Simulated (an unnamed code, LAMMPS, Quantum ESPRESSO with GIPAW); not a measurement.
# Hf2Si11O26: predicting 29Si and 177Hf parameters site by site

The model is an amorphous hafnium silicate of 39 atoms, Hf2Si11O26, relaxed by DFT.

```tsv
atom	surroundings	further	mean bond (Å)	bridge angle (°)
Hf1	Hf[6]	next 7 Si (an anion bridges three)	2.152	151
Hf2	Hf[7]	next 9 Si (an anion bridges three) (a shared edge)	2.216	158
Si3	Q4	next 1 Hf, 4 Si (an anion bridges three) (a shared edge)	1.628	154
Si4	Q4	next 2 Hf, 3 Si (an anion bridges three)	1.631	152
Si5	Q4	next 1 Hf, 3 Si	1.624	138
Si6	Q4	next 1 Hf, 4 Si (an anion bridges three) (a shared edge)	1.641	148
Si7	Q4	next 2 Hf, 2 Si	1.643	152
Si8	Q4	next 2 Hf, 3 Si (an anion bridges three)	1.644	160
Si9	Q4	next 2 Hf, 3 Si (an anion bridges three)	1.646	146
Si10	Q4	next 1 Hf, 4 Si (an anion bridges three)	1.644	144
Si11	Q4	next 1 Hf, 3 Si	1.636	151
Si12	Q4	next 1 Hf, 4 Si (an anion bridges three)	1.629	144
Si13	Q4	next 2 Hf, 3 Si (an anion bridges three)	1.660	155
```

Estimate the calculated NMR parameters of the sites listed (PBE; shieldings by GIPAW, field gradients by a separate PAW run).

Reference lines, from the same functional and files: 29Si: δ = (307.6 − σ) / 1.246, zero at TMS, fitted to 11 measured sites in Al2Si2O5(OH)4, Al2SiO5, BaSiO3, Li2Si2O5, LiAlSi2O6, Mg3Si4O10(OH)2, Na2Si2O5, SiO2 and SrLi2SiO4 and others, with a scatter of 1.4 ppm (standard error over the points kept). Those crystals were relaxed in atoms and cell by the unnamed code on the PAW set used for this model (soft_1). The σ that goes into the line is σ_iso plus the shape term of a spherical sample, 7.5 ppm here. The silicon line rests on four-coordinate oxides alone. Of the shifts, some of 29Si (fitted from -108.5 to -68 ppm) lie beyond the fitted range, where the error can exceed the scatter.

σ_iso holds no macroscopic shape term. C_Q is for 177Hf.

```tsv
atom	σ_iso (ppm)	span (ppm)	δ_iso (ppm)	C_Q (MHz)	η_Q
Hf1	5177	743	-	2347.5	0.94
Hf2	5237	1042	-	-3395.8	0.70
Si3	419.8	78.0	-96.1	-	-
Si4	434.2	74.5	-107.6	-	-
Si5	428.8	10.9	-103.3	-	-
Si6	428.4	58.3	-103.0	-	-
Si7	437.6	70.3	-110.4	-	-
Si8	436.4	122.2	-109.4	-	-
Si9	433.6	116.6	-107.1	-	-
Si10	427.1	37.1	-102.0	-	-
Si11	435.6	48.5	-108.8	-	-
Si12	430.2	23.2	-104.5	-	-
Si13	431.6	122.5	-105.5	-	-
```

The shares of structural units belong to this one small cell, cooled at 20 K/ps, and are not those of a real glass. The swapped cations sit on sites inherited from the quenched model, so the network has not adjusted to them beyond a local relaxation. Spin-orbit coupling is missing, which matters for the heavy atoms and their light neighbours. The response used a single k-point, (¼, ¼, ¼). In tests on three oxide cells of about 25 atoms that left errors of 1 to 3.5 ppm on Si and Al, under 1 ppm on B, Li and H and 5 to 12 ppm on O (r.m.s., against a shifted 2×2×2 mesh); other nuclei were not tested. Spans missed by up to 10 ppm on Si and Al and by tens of ppm on O, so none are given for anions.

Measured cost of this study's runs, whether or not they are used above (PBE, Hf2Si11O26, 39 atoms), on shared hosts:

| program | run | k-mesh | cutoff | hardware | wall time |
| --- | --- | --- | --- | --- | --- |
| unnamed code | SCF and fields at the nuclei | 2×2×2 | 420 eV | 4 threads of Arm Neoverse V2 | 20 s |

Each time is that of one step. Some steps read the files of earlier runs, which need not all be listed here.

[Logs are printed without paths, hosts, clocks, repeated set-up lines and the standing remarks that a program may print on its own settings, such as how far it seeks lower states.]

[Hosts, paths, dates, database ids (printed as entryN), source tags and the programs' standing remarks are cut or masked in the printed files.]

[Where a shifted k mesh is named, it is that of the shielding runs; field gradients and relaxations by the unnamed code can have run on the unshifted mesh.]

[This study's Quantum ESPRESSO runs used a patched development version (8.0dev).]
